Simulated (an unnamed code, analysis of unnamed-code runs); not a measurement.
# ThSiO4 (I4_1/amd): does an added electron stay on Th?, part 2 of 2

Question: does an added electron stay on the Th atom where it is started in ThSiO4 (I4_1/amd), and if so, how high is the barrier for a hop to another Th site nearby? Model: a cell of 96 host atoms.

unnamed code; plane-wave PAW DFT, PBEsol+U; relaxation of all atoms of a supercell at fixed charge in a uniform background; PAW set soft_1.

So far. Step 2 (The cell without the carrier): The largest displacement from an ideal site is 0.009 Å.

### Step 3. The electron on the first site

The nearest neighbour or neighbours of the site start displaced and the site's starting moment is changed by the carrier's spin, since a carrier doesn't trap itself in the undistorted lattice.

A.relax/input.yaml

```yaml
crystal:
  lattice:
    - [-7.13032944, 7.13032944, 6.30200756]
    - [7.13032944, -7.13032944, 6.30200756]
    - [7.13032944, 7.13032944, -6.30200756]
  atoms:
    - { symbol: Th, position: [0.250171, 0.250168, 8.8e-05] }
    - { symbol: Th, position: [0.125118, 0.375157, 0.250034] }
[... 1 atom line left out ...]
    - { symbol: Si, position: [0.375174, 0.125126, 0.25005] }
[... 1 atom line left out ...]
    - { symbol: O, position: [0.369448, 0.207868, 0.161542] }
[... 1 atom line left out ...]
    - { symbol: O, position: [0.082891, 0.494424, 0.411563] }
    - { symbol: O, position: [0.328881, 0.417353, 0.4115] }
    - { symbol: O, position: [0.292373, 0.130846, 0.338497] }
    - { symbol: O, position: [0.292354, 0.453916, 0.161535] }
[... 3 atom lines left out ...]
    - { symbol: Si, position: [0.000135, 0.000127, 0.500012] }
[... 5 atom lines left out ...]
    - { symbol: O, position: [0.328938, 0.417407, 0.911595] }
[... 6 atom lines left out ...]
    - { symbol: Si, position: [0.375112, 0.625162, 0.25003] }
[... 1 atom line left out ...]
    - { symbol: O, position: [0.369404, 0.707922, 0.161541] }
    - { symbol: O, position: [0.046415, 0.70794, 0.338579] }
    - { symbol: O, position: [0.082862, 0.994401, 0.41149] }
[... 1 atom line left out ...]
    - { symbol: O, position: [0.292336, 0.630881, 0.338505] }
[... 3 atom lines left out ...]
    - { symbol: Th, position: [0.125116, 0.875163, 0.750037] }
    - { symbol: Si, position: [0.000168, 0.50016, 0.500085] }
[... 1 atom line left out ...]
    - { symbol: O, position: [0.082949, 0.671409, 0.588589] }
[... 1 atom line left out ...]
    - { symbol: O, position: [0.046367, 0.707949, 0.838554] }
[... 4 atom lines left out ...]
    - { symbol: O, position: [0.018295, 0.925506, 0.592746] }
[... 1 atom line left out ...]
    - { symbol: Th, position: [0.62518, 0.375135, 0.25006] }
[... 2 atom lines left out ...]
    - { symbol: O, position: [0.582913, 0.171383, 0.088538] }
[... 1 atom line left out ...]
    - { symbol: O, position: [0.546418, 0.207924, 0.338577] }
    - { symbol: O, position: [0.574726, 0.481961, 0.407248] }
    - { symbol: O, position: [0.828922, 0.417429, 0.411622] }
[... 1 atom line left out ...]
    - { symbol: O, position: [0.792439, 0.4539, 0.161587] }
    - { symbol: O, position: [0.505899, 0.417376, 0.088562] }
    - { symbol: Th, position: [0.750168, 0.250172, 0.500105] }
[... 6 atom lines left out ...]
    - { symbol: O, position: [0.582954, 0.49445, 0.911619] }
[... 2 atom lines left out ...]
    - { symbol: O, position: [0.792398, 0.453921, 0.661592] }
    - { symbol: O, position: [0.505861, 0.417362, 0.588491] }
[... 1 atom line left out ...]
    - { symbol: Th, position: [0.625126, 0.875173, 0.250053] }
    - { symbol: Si, position: [0.500186, 0.500164, 0.000101] }
    - { symbol: Si, position: [0.875167, 0.625148, 0.25005] }
    - { symbol: O, position: [0.582956, 0.671412, 0.088604] }
    - { symbol: O, position: [0.869456, 0.707884, 0.161536] }
    - { symbol: O, position: [0.536009, 0.705775, 0.330333] }
[... 1 atom line left out ...]
    - { symbol: O, position: [0.832785, 0.925595, 0.407284] }
    - { symbol: O, position: [0.794505, 0.624811, 0.330289] }
[... 2 atom lines left out ...]
    - { symbol: Th, position: [0.75011, 0.750131, 0.500001], spin: 1.0 }
[... 1 atom line left out ...]
    - { symbol: Si, position: [0.500129, 0.500125, 0.500005] }
    - { symbol: Si, position: [0.875123, 0.625171, 0.750039] }
    - { symbol: O, position: [0.574707, 0.667474, 0.592777] }
    - { symbol: O, position: [0.875453, 0.705745, 0.669711] }
[... 3 atom lines left out ...]
    - { symbol: O, position: [0.792339, 0.630906, 0.8385] }
    - { symbol: O, position: [0.794536, 0.964225, 0.669784] }
    - { symbol: O, position: [0.505885, 0.917381, 0.588567] }
total_charge: -1
basis:
  ecutwfc: 420
  xc_grid: 2
hamiltonian:
  xc: pbesol
  hubbard:
    sites: [{ species: Th, l: f, u_eff: 5.0 }]
    projectors: ortho-atomic
  pseudopotentials: { kind: paw, paw: { folder: soft_1 }, xc_functional: pbe }
kpoints:
  mp_grid: { grid: [1, 1, 1] }
magnetization:
  spin_polarized: true
  initial_magnetization: 1
  spin_locking: { lock_magnetization: hard }
scf:
  occupations: { method: fermi_dirac, width: 0.01 }
  max_iter: 120
  lower_state_search: "off"
output:
  forces: true
relax:
  f_tol: 0.015
  max_steps: 70
  escape_saddle: false
checkpoint:
  write: "../A.relax.run"
  compress: false
  write_wavefunctions: true
  write_every: 100000
```

On the command line:

```sh
> dft run input.yaml --threads 8 --pin off --max-ram 18841MiB --backend cpu --events-out ev --progress --plain --runs-dir out
```

Numbers of over 12 decimals in the logs are rounded to 6 here.

The program printed:

```text
[...]
Crystal: 96 atoms, lattice volume = 1281.617 Å³
Basis set: ecut = 420 eV, 25017 PW (Γ), exchange–correlation on 160×160×160 points (8 copies of the dense FFT grid, shifted against one another)
Bands: 417, of which v1, the nominal top of the filled ones, is band 321 counted from 1 (320 counted from 0)
Symmetry: 1 space group operations
[...]
k-points: 1
[...]
Starting moments: Σ|m| = 1 μB on 1 of 96 sites
[...]
SCF iter   1: F=—  HF=-254969.204903 eV  |F-HF|=—  |Δ(HF+E_count)|=         —  Δρ=3.46e-2 (↑3.46e-2 ↓3.44e-2)  dr2=7.88e1  dr2_m=9.30e-2  M=1.000 μB ∫|m|=1.087 μB  β_m=0.30  ethr=3.10e-3  ⟨swp⟩=8.0  Hψ=3443  notcnv=0  defer=1
[...]
spin=Collinear: Resta preconditioning applied to the charge; magnetization (m = ρ↑ − ρ↓) channel mixes plain (no charge-response kernel on spin).
SCF iter   2: F=—  HF=-254957.563152 eV  |F-HF|=—  |Δ(HF+E_count)|=    1.16e1  Δρ=2.20e-2 (↑2.20e-2 ↓2.19e-2)  dr2=3.31e1  dr2_m=4.33e-2  M=1.000 μB ∫|m|=1.083 μB  β_m=0.52  ethr=3.10e-3  ⟨swp⟩=3.0  Hψ=1430  notcnv=0  defer=148
[...]
SCF iter  16: F=-254950.246434 eV  HF=-254950.246434 eV  |F-HF|=2.06e-7  |Δ(HF+E_count)|=   9.02e-8  Δρ=3.41e-6 (↑3.41e-6 ↓1.28e-6)  dr2=4.28e-7  dr2_m=2.91e-8  M=1.000 μB ∫|m|=1.087 μB  ethr=2.36e-10  ⟨swp⟩=2.0  Hψ=2292  notcnv=0
SCF 1 converged in 16 iterations: F = -254950.246434 eV  dr2 = 4.28e-7
[...]
relax step   1: F+E_penalty+E_count = -254950.24643425 eV  Δ(F+E_penalty+E_count) = +0.000e0 eV  max|allowed force component| = 4.331e0 eV/Å  Δτ_max = 0.0000 Å  (16 SCF iters, dr2 threshold 5.63e-6 eV, accepted)
[...]
relax step   2: F+E_penalty+E_count = -254951.44710698 eV  Δ(F+E_penalty+E_count) = -1.201e0 eV  max|allowed force component| = 1.804e0 eV/Å  Δτ_max = 0.1286 Å  (7 SCF iters, dr2 threshold 1.00e-4 eV, accepted)
relax step   3: F+E_penalty+E_count = -254951.87922906 eV  Δ(F+E_penalty+E_count) = -4.321e-1 eV  max|allowed force component| = 4.302e-2 eV/Å  Δτ_max = 0.0546 Å  (6 SCF iters, dr2 threshold 1.00e-4 eV, accepted)
relax step   4: F+E_penalty+E_count = -254951.87923050 eV  Δ(F+E_penalty+E_count) = -1.441e-6 eV  max|allowed force component| = 4.336e-2 eV/Å  Δτ_max = 0.0000 Å  (4 SCF iters, accepted)
SCF iter   1: F=—  HF=-254951.879816 eV  |F-HF|=—  |Δ(HF+E_count)|=         —  Δρ=3.04e-4 (↑2.98e-4 ↓3.04e-4)  dr2=2.40e-3  dr2_m=2.92e-6  M=1.000 μB ∫|m|=1.063 μB  β_m=0.30  ethr=1.07e-5  ⟨swp⟩=5.5  Hψ=2292  notcnv=0  defer=179
[...]
SCF iter   7: F=-254951.881419 eV  HF=-254951.881419 eV  |F-HF|=3.54e-8  |Δ(HF+E_count)|=   3.17e-8  Δρ=1.13e-6 (↑1.13e-6 ↓1.13e-6)  dr2=4.83e-8  dr2_m=1.24e-11  M=1.000 μB ∫|m|=1.063 μB  ethr=1.56e-11  ⟨swp⟩=4.0  Hψ=2277  notcnv=0
SCF 5 converged in 7 iterations: F = -254951.881419 eV  dr2 = 4.83e-8
relax step   5: F+E_penalty+E_count = -254951.88141875 eV  Δ(F+E_penalty+E_count) = -2.188e-3 eV  max|allowed force component| = 1.231e-3 eV/Å  Δτ_max = 0.0085 Å  (7 SCF iters, accepted)
NSCF: frozen V_eff on 1 k-points
[...]
SCF converged after 7 iterations
Stability checked in part: among states of this total moment the steps that led to this state did not find it unstable. No probe was made; neither looks for a lower state of another moment (fixed_total_moment; see scf.lower_state_search)
Magnetization: 1.0000 μB (321.0000 up, 320.0000 down)
Absolute magnetization: 1.0653 μB (∫|ρ↑−ρ↓|, with the PAW one-centre terms)
[...]
Per-site moments (μB) at R_I (Å): [(0.00604401, 0.974998), (0.0060446, 0.974992), (0.00184687, 0.675714), [... 93 left out ...]
Free energy (F): -254951.881419 eV
[...]
Internal energy: -254951.881419 eV  (E = F + TS)
E sigma→0 (E₀):  -254951.881419 eV
Fermi energy:    13.058770 (↑ 13.358642, ↓ 10.425251) eV
[...]
--- Forces (eV/Å), atoms counted from 1 ---
  atom   1  Th     0.00029876     0.00022454    -0.00024492
  atom   2  Th     0.00025983    -0.00001783     0.00002564
  [... 47 atoms left out ...]
  atom  50  Th     0.00041424     0.00026863     0.00023694
  [... 5 atoms left out ...]
  atom  56  O      0.00045072    -0.00045743     0.00011078
  atom  57  O      0.00002817     0.00095712    -0.00019036
  [... 2 atoms left out ...]
  atom  60  O      0.00002789     0.00011425    -0.00018735
  [... 15 atoms left out ...]
  atom  76  Si    -0.00014841    -0.00025077    -0.00007991
  [... 2 atoms left out ...]
  atom  79  O      0.00026718    -0.00072485    -0.00018431
  [... 2 atoms left out ...]
  atom  82  O     -0.00062295     0.00046659     0.00014499
  [... 2 atoms left out ...]
  atom  85  Th    -0.00001615    -0.00025908    -0.00019022
  [... 1 atom left out ...]
  atom  87  Si     0.00027298     0.00031554    -0.00009394
  [... 2 atoms left out ...]
  atom  90  O      0.00030692    -0.00018579     0.00029675
  [... 6 atoms left out ...]
  max |Σ_I F_I| component: 9.08e-7 eV/Å
--- Band table (eV) ---
[...]
Occupation matrices written to <dir>
--- Relaxed structure (5 steps of the walk, 5 accepted, 0 SCFs on fresh bases) ---
  F+E_penalty+E_count = -254951.88141875 eV   max|allowed force component| = 1.231e-3 eV/Å
  atoms:
    - { symbol: Th, position: [0.250065, 0.250082, -0.000101] }
    - { symbol: Th, position: [0.125220, 0.375077, 0.250056] }
    [... 47 atoms left out ...]
    - { symbol: Th, position: [0.625066, 0.375204, 0.250020] }
    [... 5 atoms left out ...]
    - { symbol: O, position: [0.583092, 0.494594, 0.411684] }
    - { symbol: O, position: [0.828709, 0.417212, 0.411434] }
    [... 2 atoms left out ...]
    - { symbol: O, position: [0.505677, 0.417211, 0.088395] }
    [... 15 atoms left out ...]
    - { symbol: Si, position: [0.875073, 0.625200, 0.250026] }
    [... 2 atoms left out ...]
    - { symbol: O, position: [0.546587, 0.707970, 0.338551] }
    [... 2 atoms left out ...]
    - { symbol: O, position: [0.792195, 0.630802, 0.338513] }
    [... 2 atoms left out ...]
    - { symbol: Th, position: [0.750234, 0.750207, 0.500192] }
    [... 1 atom left out ...]
    - { symbol: Si, position: [0.500219, 0.500204, 0.500170] }
    [... 2 atoms left out ...]
    - { symbol: O, position: [0.869618, 0.707961, 0.661583] }
    [... 6 atoms left out ...]
```

Run time: 82 s. Hardware: 8 threads of Arm Neoverse V2, shared host; peak memory 3.2 GiB.

Step by step:

```
step  energy less that of the first step (eV)  largest force component (eV/Å)
   1                                   0.0000                          4.3306
   2                                  -1.2007                          1.8041
   3                                  -1.6328                          0.0430
   4                                  -1.6328                          0.0434
   5                                  -1.6350                          0.0012
```

The atoms that moved most (Å):

```
atom      dx      dy      dz  length
 O81   0.001   0.062  -0.105   0.122
 O79  -0.001   0.118   0.029   0.122
 O56   0.062   0.001   0.104   0.121
 O82   0.118  -0.001  -0.029   0.121
 O89  -0.060   0.001   0.105   0.121
 O48   0.002  -0.060  -0.104   0.120
 O95  -0.116  -0.001  -0.028   0.120
 O90  -0.001  -0.115   0.028   0.119
```

The moves above count from the input, in which the site's nearest neighbours were already displaced; the distances below compare with the cell without the carrier.

Distances from Th85 without and with the electron:

```
atom  without (Å)  with (Å)
 O90         2.36      2.36
 O95         2.36      2.36
 O82         2.36      2.36
 O79         2.36      2.36
 O89         2.46      2.46
 O48         2.46      2.46
 O81         2.46      2.46
 O56         2.46      2.46
```

The largest changes of the moments are 0.01 μB on Th13, 0.01 μB on Th49 and 0.01 μB on Th26. The carrier did not stay on the chosen site.

### Step 4. Outcome

```
carrier trapped on the chosen site     : no
size of the moment change on that site : 0.01 μB
```

What this shows: With PBEsol+U (5 eV) (Th f 5.0 eV) the electron does not stay on the chosen Th atom: it is spread over more than 30 atoms in effect, so no hop between such sites was computed. The search for lower electronic states was switched off. Another U, a hybrid or another start may give another answer. What this leaves open: sampling at the zone centre alone can move energies of charged and open-shell states by tenths of an eV or more in cells of this size; gap and trapping depend on the U chosen (Th f 5.0 eV); spin–orbit coupling, which can matter with heavy atoms, is left out.

[Logs are printed without paths, hosts, clocks, repeated set-up lines and the standing remarks that a program may print on its own settings, such as how far it seeks lower states.]

[Hosts, paths, dates, database ids (printed as entryN), source tags and the programs' standing remarks are cut or masked in the printed files.]
